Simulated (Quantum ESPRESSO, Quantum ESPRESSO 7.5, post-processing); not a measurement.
## 1T-CaBr2, 1 layer: solver and mixing choices

Wanted: time, iterations and memory of 1T-CaBr2, 1 layer by eigensolver and mixing.

Program: Quantum ESPRESSO 7.5. Level of theory: plane-wave DFT, PBE, GBRV ultrasoft pseudopotentials. Results are calculated unless marked as measured.

Most raw output is cut from this account.

## 1. The starting structure

The cell holds 3 atoms: 2 Br and 1 Ca. Its edges and angles: a = 4.270 Å, b = 4.270 Å, c = 20.024 Å, α = 90.0°, β = 90.0°, γ = 120.0°. It derives from CaBr2. Vacuum lies along c.

This sheet is a model structure: its symmetry is held, and its stability is not tested here.

## 2. Ground state: david, local-TF mixing, beta 0.4, history 8

The first run is the reference of the series.

The input, c0.in:

```
&control
  prefix = 'c0'
  outdir = './out'
  pseudo_dir = './pseudo'
  calculation = 'scf'
  tprnfor = .true.
/
&system
  ibrav = 0
  nat = 3
  ntyp = 2
  ecutwfc = 40
  ecutrho = 200
  occupations = 'smearing'
  smearing = 'fd'
  degauss = 0.004
  assume_isolated = 'esm'
  esm_bc = 'bc1'
/
&electrons
  conv_thr = 1e-07
  mixing_beta = 0.4
  electron_maxstep = 80
  mixing_mode = 'local-TF'
  diagonalization = 'david'
  mixing_ndim = 8
/
ATOMIC_SPECIES
  Br  79.9040  br_pbe_v1.4.uspp.F.UPF
  Ca  40.0780  ca_pbe_v1.uspp.F.UPF
CELL_PARAMETERS angstrom
  4.27000000000000 0.00000000000000 0.00000000000000
  -2.13500000000000 3.69792847415955 0.00000000000000
  0.00000000000000 0.00000000000000 20.02392504316272
ATOMIC_POSITIONS crystal
  Br  0.666666666667 0.333333333333 -0.075507799711
  Ca  0.000000000000 0.000000000000 0.000000000000
  Br  0.333333333333 0.666666666667 0.075507799711
K_POINTS automatic
  6 6 1 0 0 0
```

On the command line:

```bash
> OMP_NUM_THREADS=1 mpirun -n 4 pw.x -nk 2 -in c0.in > c0.out
```

Run time: 35 s. Hardware: 4 MPI ranks of Intel Xeon Platinum 8259CL at 2.50GHz (Skylake/Cascade Lake), shared host; peak memory 0.57 GiB; 2.3 min of CPU time.

Numbers from this step:

- free energy: -2300.3687 eV
- Fermi energy: -5.515 eV
- valence top, on the run's zero: -7.553 eV
- conduction bottom, on the run's zero: -2.484 eV
- gap by band count: 5.069 eV
- vacuum line at the lower end of the cell, over the valence top: 7.553 eV
- vacuum line at the upper end of the cell, over the valence top: 7.553 eV

Electrostatic potential energy of an electron; zero at the highest filled level of the SCF mesh. Potential energy, planar mean against z:

z (Å), potential energy, planar mean (eV) and a bar from the least value:
```
      -10       7.55 ##############################
       -9       7.55 ##############################
       -8       7.55 ##############################
       -7       7.55 ##############################
       -6       7.55 ##############################
       -5       7.55 ##############################
       -4       7.54 ##############################
       -3       7.23 #############################
       -2       2.84 ####################
       -1      -0.03 #############
        0      -6.11 
        1      -0.03 #############
        2       2.84 ####################
        3       7.23 #############################
        4       7.54 ##############################
        5       7.55 ##############################
        6       7.55 ##############################
        7       7.55 ##############################
        8       7.55 ##############################
        9       7.55 ##############################
```

The program's own clock; routines nest. Time by routine:

| routine | wall time (s) | calls |
| --- | --- | --- |
| PWSCF | 34.51 | 1 |
| electrons | 32.26 | 1 |
| c_bands | 14.06 | 20 |
| cegterg | 12.56 | 80 |
| h_psi | 10.6 | 587 |
| fftw | 9.52 | 10186 |
| vloc_psi | 9.5 | 587 |
| sum_band | 7.12 | 20 |
| mix_rho | 5.22 | 20 |
| newd | 4.65 | 20 |
| ffts | 2.84 | 1824 |
| init_run | 1.62 | 1 |
| v_of_rho | 1.33 | 20 |
| fft | 0.81 | 270 |

The vacuum levels are read from the outermost 0.7 Å of the cell on either side.

The run needed 19 iterations to bring the estimated error under 1e-07 Ry; the largest force on any atom, held or free, is 0.22 eV/Å.

Inside the slab this potential holds the local part of the pseudopotentials, which can be repulsive at the nuclei; only its value in the vacuum has a meaning of its own.

## 3. Ground state: david, plain mixing, beta 0.4, history 8

c1.in, as its differences from the input of step 2:

```diff
@@ -1,3 +1,3 @@
 &control
-  prefix = 'c0'
+  prefix = 'c1'
   outdir = './out'
@@ -23,3 +23,3 @@
   electron_maxstep = 80
-  mixing_mode = 'local-TF'
+  mixing_mode = 'plain'
   diagonalization = 'david'
```

On the command line:

```bash
> OMP_NUM_THREADS=1 mpirun -n 4 pw.x -nk 2 -in c1.in > c1.out
```

Run time: 34 s. Hardware: 4 MPI ranks; peak memory 0.62 GiB.

This step gave:

```
valence top, on the run's zero                                 : -7.552 eV
vacuum line at the upper end of the cell, over the valence top : 7.552 eV
```

The program's own clock; routines nest. Time by routine:

| routine | wall time (s) | calls |
| --- | --- | --- |
| PWSCF | 33.7 | 1 |
| electrons | 31.41 | 1 |
| c_bands | 15.45 | 24 |
| cegterg | 13.2 | 96 |
| h_psi | 11.08 | 593 |
| fftw | 10 | 11200 |
| vloc_psi | 9.89 | 593 |
| sum_band | 8.54 | 24 |
| newd | 5.56 | 24 |
| v_of_rho | 1.64 | 24 |
| init_run | 1.61 | 1 |
| fft | 0.94 | 322 |
| calbec | 0.84 | 705 |
| hinit0 | 0.66 | 1 |

Counted from each run's own zero (the valence top), the vacuum level differs from the first run's by -0 meV.

## 4. Self-consistent run: david, plain mixing, beta 0.7, history 8

c2.in, as its differences from the input of step 3:

```diff
@@ -1,3 +1,3 @@
 &control
-  prefix = 'c1'
+  prefix = 'c2'
   outdir = './out'
@@ -21,3 +21,3 @@
   conv_thr = 1e-07
-  mixing_beta = 0.4
+  mixing_beta = 0.7
   electron_maxstep = 80
```

On the command line:

```bash
> OMP_NUM_THREADS=1 mpirun -n 4 pw.x -nk 2 -in c2.in > c2.out
```

Elapsed: 18 s, on 4 MPI ranks; peak memory 0.61 GiB.

Read from the output:

| Quantity | Value |
| --- | --- |
| Fermi energy | -5.514 eV |
| conduction bottom, on the run's zero | -2.483 eV |
| vacuum line at the lower end of the cell, over the valence top | 7.552 eV |

The program's own clock; routines nest. Time by routine:

| routine | wall time (s) | calls |
| --- | --- | --- |
| PWSCF | 17.44 | 1 |
| electrons | 15.11 | 1 |
| c_bands | 8.66 | 10 |
| cegterg | 7.66 | 40 |
| h_psi | 6.45 | 356 |
| vloc_psi | 5.77 | 356 |
| fftw | 5.69 | 6180 |
| sum_band | 3.62 | 10 |
| newd | 2.32 | 10 |
| init_run | 1.68 | 1 |
| v_of_rho | 0.68 | 10 |
| hinit0 | 0.66 | 1 |
| fft | 0.52 | 140 |
| potinit | 0.5 | 1 |

Counted from each run's own zero (the valence top), the vacuum level differs from the first run's by -1 meV.

## 5. SCF with pw.x: david, TF mixing, beta 0.4, history 8

c3.in, as its differences from the input of step 4:

```diff
@@ -1,3 +1,3 @@
 &control
-  prefix = 'c2'
+  prefix = 'c3'
   outdir = './out'
@@ -21,5 +21,5 @@
   conv_thr = 1e-07
-  mixing_beta = 0.7
+  mixing_beta = 0.4
   electron_maxstep = 80
-  mixing_mode = 'plain'
+  mixing_mode = 'TF'
   diagonalization = 'david'
```

On the command line:

```bash
> OMP_NUM_THREADS=1 mpirun -n 4 pw.x -nk 2 -in c3.in > c3.out
```

Elapsed: 40 s, on 4 MPI ranks; peak memory 0.62 GiB.

This step gave:

| Property | Result |
| --- | --- |
| Fermi energy | -5.517 eV |
| valence top, on the run's zero | -7.555 eV |
| conduction bottom, on the run's zero | -2.485 eV |
| gap by band count | 5.070 eV |
| vacuum line at the lower end of the cell, over the valence top | 7.555 eV |
| vacuum line at the upper end of the cell, over the valence top | 7.555 eV |

The program's own clock; routines nest. Time by routine:

| routine | wall time (s) | calls |
| --- | --- | --- |
| PWSCF | 39.56 | 1 |
| electrons | 37.27 | 1 |
| c_bands | 18.59 | 28 |
| cegterg | 16.49 | 112 |
| h_psi | 13.84 | 769 |
| fftw | 12.59 | 13924 |
| vloc_psi | 12.37 | 769 |
| sum_band | 10.08 | 28 |
| newd | 6.4 | 28 |
| v_of_rho | 1.93 | 28 |
| init_run | 1.63 | 1 |
| fft | 1.02 | 374 |
| calbec | 1 | 897 |
| h_psi:calbec | 0.8 | 769 |

Counted from each run's own zero (the valence top), the vacuum level differs from the first run's by +2 meV.

## 6. Ground state: david, local-TF mixing, beta 0.7, history 8

c4.in, as its differences from the input of step 5:

```diff
@@ -1,3 +1,3 @@
 &control
-  prefix = 'c3'
+  prefix = 'c4'
   outdir = './out'
@@ -21,5 +21,5 @@
   conv_thr = 1e-07
-  mixing_beta = 0.4
+  mixing_beta = 0.7
   electron_maxstep = 80
-  mixing_mode = 'TF'
+  mixing_mode = 'local-TF'
   diagonalization = 'david'
```

On the command line:

```bash
> OMP_NUM_THREADS=1 mpirun -n 4 pw.x -nk 2 -in c4.in > c4.out
```

It took 36 s on 4 MPI ranks; peak memory 0.6 GiB.

This step gave:

| Item | Value |
| --- | --- |
| Fermi energy | -5.515 eV |
| valence top, on the run's zero | -7.553 eV |
| conduction bottom, on the run's zero | -2.483 eV |
| vacuum line at the lower end of the cell, over the valence top | 7.553 eV |
| vacuum line at the upper end of the cell, over the valence top | 7.553 eV |

The program's own clock; routines nest. Time by routine:

| routine | wall time (s) | calls |
| --- | --- | --- |
| PWSCF | 35.26 | 1 |
| electrons | 32.95 | 1 |
| c_bands | 14.77 | 20 |
| cegterg | 13.07 | 80 |
| h_psi | 10.92 | 629 |
| vloc_psi | 9.76 | 629 |
| fftw | 9.76 | 10774 |
| sum_band | 7.14 | 20 |
| mix_rho | 5.22 | 20 |
| newd | 4.65 | 20 |
| ffts | 2.83 | 1866 |
| init_run | 1.62 | 1 |
| v_of_rho | 1.3 | 20 |
| fft | 0.82 | 270 |

Counted from each run's own zero (the valence top), the vacuum level differs from the first run's by +0 meV.

## 7. Ground state: david, local-TF mixing, beta 0.2, history 8

c5.in, as its differences from the input of step 6:

```diff
@@ -1,3 +1,3 @@
 &control
-  prefix = 'c4'
+  prefix = 'c5'
   outdir = './out'
@@ -21,3 +21,3 @@
   conv_thr = 1e-07
-  mixing_beta = 0.7
+  mixing_beta = 0.2
   electron_maxstep = 80
```

On the command line:

```bash
> OMP_NUM_THREADS=1 mpirun -n 4 pw.x -nk 2 -in c5.in > c5.out
```

Elapsed: 39 s, on 4 MPI ranks; peak memory 0.58 GiB; 2.6 min of CPU time.

This step gave:

```
Fermi energy                                                   : -5.519 eV
valence top, on the run's zero                                 : -7.557 eV
conduction bottom, on the run's zero                           : -2.487 eV
gap by band count                                              : 5.069 eV
vacuum line at the lower end of the cell, over the valence top : 7.557 eV
vacuum line at the upper end of the cell, over the valence top : 7.557 eV
```

The program's own clock; routines nest. Time by routine:

| routine | wall time (s) | calls |
| --- | --- | --- |
| PWSCF | 38.1 | 1 |
| electrons | 35.84 | 1 |
| c_bands | 13.58 | 24 |
| cegterg | 11.6 | 96 |
| h_psi | 9.89 | 535 |
| fftw | 9.12 | 10168 |
| vloc_psi | 8.85 | 535 |
| sum_band | 8.37 | 24 |
| mix_rho | 6.79 | 24 |
| newd | 5.59 | 24 |
| ffts | 3.55 | 2388 |
| init_run | 1.63 | 1 |
| v_of_rho | 1.59 | 24 |
| fft | 0.92 | 322 |

Counted from each run's own zero (the valence top), the vacuum level differs from the first run's by +4 meV.

## 8. SCF with pw.x: david, local-TF mixing, beta 0.4, history 4

c6.in, as its differences from the input of step 7:

```diff
@@ -1,3 +1,3 @@
 &control
-  prefix = 'c5'
+  prefix = 'c6'
   outdir = './out'
@@ -21,3 +21,3 @@
   conv_thr = 1e-07
-  mixing_beta = 0.2
+  mixing_beta = 0.4
   electron_maxstep = 80
@@ -25,3 +25,3 @@
   diagonalization = 'david'
-  mixing_ndim = 8
+  mixing_ndim = 4
 /
```

On the command line:

```bash
> OMP_NUM_THREADS=1 mpirun -n 4 pw.x -nk 2 -in c6.in > c6.out
```

Wall time 34 s (4 MPI ranks); peak memory 0.61 GiB; 2.2 min of CPU time.

Numbers from this step:

```
Fermi energy      : -5.518 eV
gap by band count : 5.070 eV
```

The program's own clock; routines nest. Time by routine:

| routine | wall time (s) | calls |
| --- | --- | --- |
| PWSCF | 32.9 | 1 |
| electrons | 30.64 | 1 |
| c_bands | 12.36 | 20 |
| cegterg | 10.83 | 80 |
| h_psi | 9.18 | 500 |
| fftw | 8.31 | 9264 |
| vloc_psi | 8.21 | 500 |
| sum_band | 7.13 | 20 |
| mix_rho | 5.3 | 20 |
| newd | 4.5 | 20 |
| ffts | 2.83 | 1874 |
| init_run | 1.63 | 1 |
| v_of_rho | 1.47 | 20 |
| fft | 0.82 | 270 |

Counted from each run's own zero (the valence top), the vacuum level differs from the first run's by +4 meV.

## 9. Self-consistent run: cg, local-TF mixing, beta 0.4, history 8

c7.in, as its differences from the input of step 8:

```diff
@@ -1,3 +1,3 @@
 &control
-  prefix = 'c6'
+  prefix = 'c7'
   outdir = './out'
@@ -24,4 +24,4 @@
   mixing_mode = 'local-TF'
-  diagonalization = 'david'
-  mixing_ndim = 4
+  diagonalization = 'cg'
+  mixing_ndim = 8
 /
```

On the command line:

```bash
> OMP_NUM_THREADS=1 mpirun -n 4 pw.x -nk 2 -in c7.in > c7.out
```

The job ended after 24 s (4 MPI ranks; peak memory 0.59 GiB).

Numbers from this step:

```
Fermi energy                                                   : -5.517 eV
valence top, on the run's zero                                 : -7.554 eV
conduction bottom, on the run's zero                           : -2.484 eV
gap by band count                                              : 5.069 eV
vacuum line at the lower end of the cell, over the valence top : 7.554 eV
vacuum line at the upper end of the cell, over the valence top : 7.554 eV
```

The program's own clock; routines nest. Time by routine:

| routine | wall time (s) | calls |
| --- | --- | --- |
| PWSCF | 23.35 | 1 |
| electrons | 21.07 | 1 |
| c_bands | 9.52 | 13 |
| h_psi | 7.57 | 2074 |
| ccgdiagg | 7.49 | 52 |
| hs_1psi | 6.29 | 2026 |
| vloc_psi | 5.96 | 2074 |
| fftw | 5.92 | 6436 |
| sum_band | 4.65 | 13 |
| mix_rho | 3.21 | 13 |
| newd | 3 | 13 |
| wfcrot | 1.88 | 48 |
| ffts | 1.87 | 1133 |
| init_run | 1.64 | 1 |

Counted from each run's own zero (the valence top), the vacuum level differs from the first run's by +1 meV.

## 10. Self-consistent run: ppcg, local-TF mixing, beta 0.4, history 8

c8.in, as its differences from the input of step 9:

```diff
@@ -1,3 +1,3 @@
 &control
-  prefix = 'c7'
+  prefix = 'c8'
   outdir = './out'
@@ -24,3 +24,3 @@
   mixing_mode = 'local-TF'
-  diagonalization = 'cg'
+  diagonalization = 'ppcg'
   mixing_ndim = 8
```

On the command line:

```bash
> OMP_NUM_THREADS=1 mpirun -n 4 pw.x -nk 2 -in c8.in > c8.out
```

Run time: 0.6 s. Hardware: 4 MPI ranks; peak memory 0.09 GiB.

The input was rejected at the start.

The fault put into the input: an eigensolver that this release has dropped (electrons.diagonalization = "ppcg").

The message: “iosys (1): PPCG diagonalization not supported anymore (Dec. 2024)”. This release no longer has that solver; david, paro or rmm-davidson serve.

## 11. Ground state: paro, local-TF mixing, beta 0.4, history 8

c9.in, as its differences from the input of step 10:

```diff
@@ -1,3 +1,3 @@
 &control
-  prefix = 'c8'
+  prefix = 'c9'
   outdir = './out'
@@ -24,3 +24,3 @@
   mixing_mode = 'local-TF'
-  diagonalization = 'ppcg'
+  diagonalization = 'paro'
   mixing_ndim = 8
```

On the command line:

```bash
> OMP_NUM_THREADS=1 mpirun -n 4 pw.x -nk 2 -in c9.in > c9.out
```

The job ended after 38 s (4 MPI ranks; peak memory 0.57 GiB; 2.5 min of CPU time).

Read from the output:

| Quantity | Value |
| --- | --- |
| Fermi energy | -5.515 eV |
| valence top, on the run's zero | -7.553 eV |
| conduction bottom, on the run's zero | -2.483 eV |
| gap by band count | 5.070 eV |
| vacuum line at the lower end of the cell, over the valence top | 7.553 eV |
| vacuum line at the upper end of the cell, over the valence top | 7.553 eV |

The program's own clock; routines nest. Time by routine:

| routine | wall time (s) | calls |
| --- | --- | --- |
| PWSCF | 37.06 | 1 |
| electrons | 34.8 | 1 |
| c_bands | 23.4 | 13 |
| paro_k | 21.37 | 52 |
| h_psi | 17.02 | 1430 |
| vloc_psi | 14.73 | 1430 |
| fftw | 13.57 | 14944 |
| sum_band | 4.54 | 13 |
| mix_rho | 3.14 | 13 |
| newd | 3.01 | 13 |
| ffts | 1.86 | 1137 |
| init_run | 1.63 | 1 |
| calbec | 1.43 | 1498 |
| h_psi:calbec | 1.33 | 1430 |

Counted from each run's own zero (the valence top), the vacuum level differs from the first run's by +0 meV.

## 12. Self-consistent run: rmm-davidson, local-TF mixing, beta 0.4, history 8

c10.in, as its differences from the input of step 11:

```diff
@@ -1,3 +1,3 @@
 &control
-  prefix = 'c9'
+  prefix = 'c10'
   outdir = './out'
@@ -24,3 +24,3 @@
   mixing_mode = 'local-TF'
-  diagonalization = 'paro'
+  diagonalization = 'rmm-davidson'
   mixing_ndim = 8
```

On the command line:

```bash
> OMP_NUM_THREADS=1 mpirun -n 4 pw.x -nk 2 -in c10.in > c10.out
```

Elapsed: 34 s, on 4 MPI ranks; peak memory 0.62 GiB; 2.3 min of CPU time.

Read from the output:

```
Fermi energy                                                   : -5.516 eV
valence top, on the run's zero                                 : -7.556 eV
conduction bottom, on the run's zero                           : -2.486 eV
vacuum line at the lower end of the cell, over the valence top : 7.556 eV
vacuum line at the upper end of the cell, over the valence top : 7.556 eV
```

The program's own clock; routines nest. Time by routine:

| routine | wall time (s) | calls |
| --- | --- | --- |
| PWSCF | 33.66 | 1 |
| electrons | 31.39 | 1 |
| c_bands | 11.82 | 21 |
| h_psi | 8.84 | 411 |
| fftw | 8.27 | 8822 |
| vloc_psi | 7.97 | 411 |
| sum_band | 7.54 | 21 |
| mix_rho | 5.82 | 21 |
| newd | 4.92 | 21 |
| crmmdiagg | 4.41 | 56 |
| ffts | 3.1 | 1997 |
| wfcrot | 2.49 | 60 |
| init_run | 1.64 | 1 |
| v_of_rho | 1.4 | 21 |

Counted from each run's own zero (the valence top), the vacuum level differs from the first run's by +3 meV.

## 13. The series side by side

All levels:

| level | vacuum level over the valence top (eV) | its change from the first (meV) | energy from the first (meV an atom) | SCF iterations | wall time (s) | peak memory (GiB) | CPU time (s) |
| --- | --- | --- | --- | --- | --- | --- | --- |
| david, local-TF mixing, beta 0.4, history 8 | 7.553 | 0 | 0 | 19 | 35.17 | 0.57 | 139.9 |
| david, plain mixing, beta 0.4, history 8 | 7.552 | -0.29 | 4.54e-4 | 23 | 34.35 | 0.62 | 136.7 |
| david, plain mixing, beta 0.7, history 8 | 7.552 | -0.9883 | 9.07e-5 | 9 | 18.11 | 0.61 | 71.68 |
| david, TF mixing, beta 0.4, history 8 | 7.555 | 1.902 | -4.54e-5 | 27 | 40.21 | 0.62 | 160.1 |
| david, local-TF mixing, beta 0.7, history 8 | 7.553 | 0.215 | 0 | 19 | 35.91 | 0.6 | 142.9 |
| david, local-TF mixing, beta 0.2, history 8 | 7.557 | 3.942 | 0 | 23 | 38.75 | 0.58 | 154.3 |
| david, local-TF mixing, beta 0.4, history 4 | 7.557 | 3.862 | 4.54e-5 | 19 | 33.55 | 0.61 | 133.4 |
| cg, local-TF mixing, beta 0.4, history 8 | 7.554 | 0.8533 | -9.07e-5 | 12 | 24 | 0.59 | 95.29 |
| paro, local-TF mixing, beta 0.4, history 8 | 7.553 | 0.215 | -4.54e-5 | 12 | 37.71 | 0.57 | 150.1 |
| rmm-davidson, local-TF mixing, beta 0.4, history 8 | 7.556 | 3.302 | 0 | 20 | 34.31 | 0.62 | 136.5 |

## 14. What came out

```yaml
fastest: david, plain mixing, beta 0.7, history 8: 18 s, 9 iterations
slowest_that_converged: david, TF mixing, beta 0.4, history 8: 40 s, 27 iterations
fewest_iterations: david, plain mixing, beta 0.7, history 8: 9
largest_change_of_the_vacuum_level: 4 meV
```

The fastest choice is david, plain mixing, beta 0.7, history 8: 18 s, 9 iterations. The converged runs took 9 to 27 iterations and agree within 5 meV in the vacuum level; counts also move with the parallel layout and the random start, so differences of a few iterations rank nothing. Refused or stopped by an error: ppcg, local-TF mixing, beta 0.4, history 8. The times come from a shared host and are rough. Peak memory is sampled during the run and can miss the peak. The geometry is as built, not relaxed.

[Logs are printed without paths, hosts, clocks, repeated set-up lines and the standing remarks that a program may print on its own settings, such as how far it seeks lower states.]

[Hosts, paths, dates, database ids (printed as entryN), source tags and the programs' standing remarks are cut or masked in the printed files.]

[Maps of the electrostatic potential energy from the unnamed code leave out the sawtooth potential of an applied field or a dipole correction, so their vacuum need not be flat; planar profiles and work functions include it.]
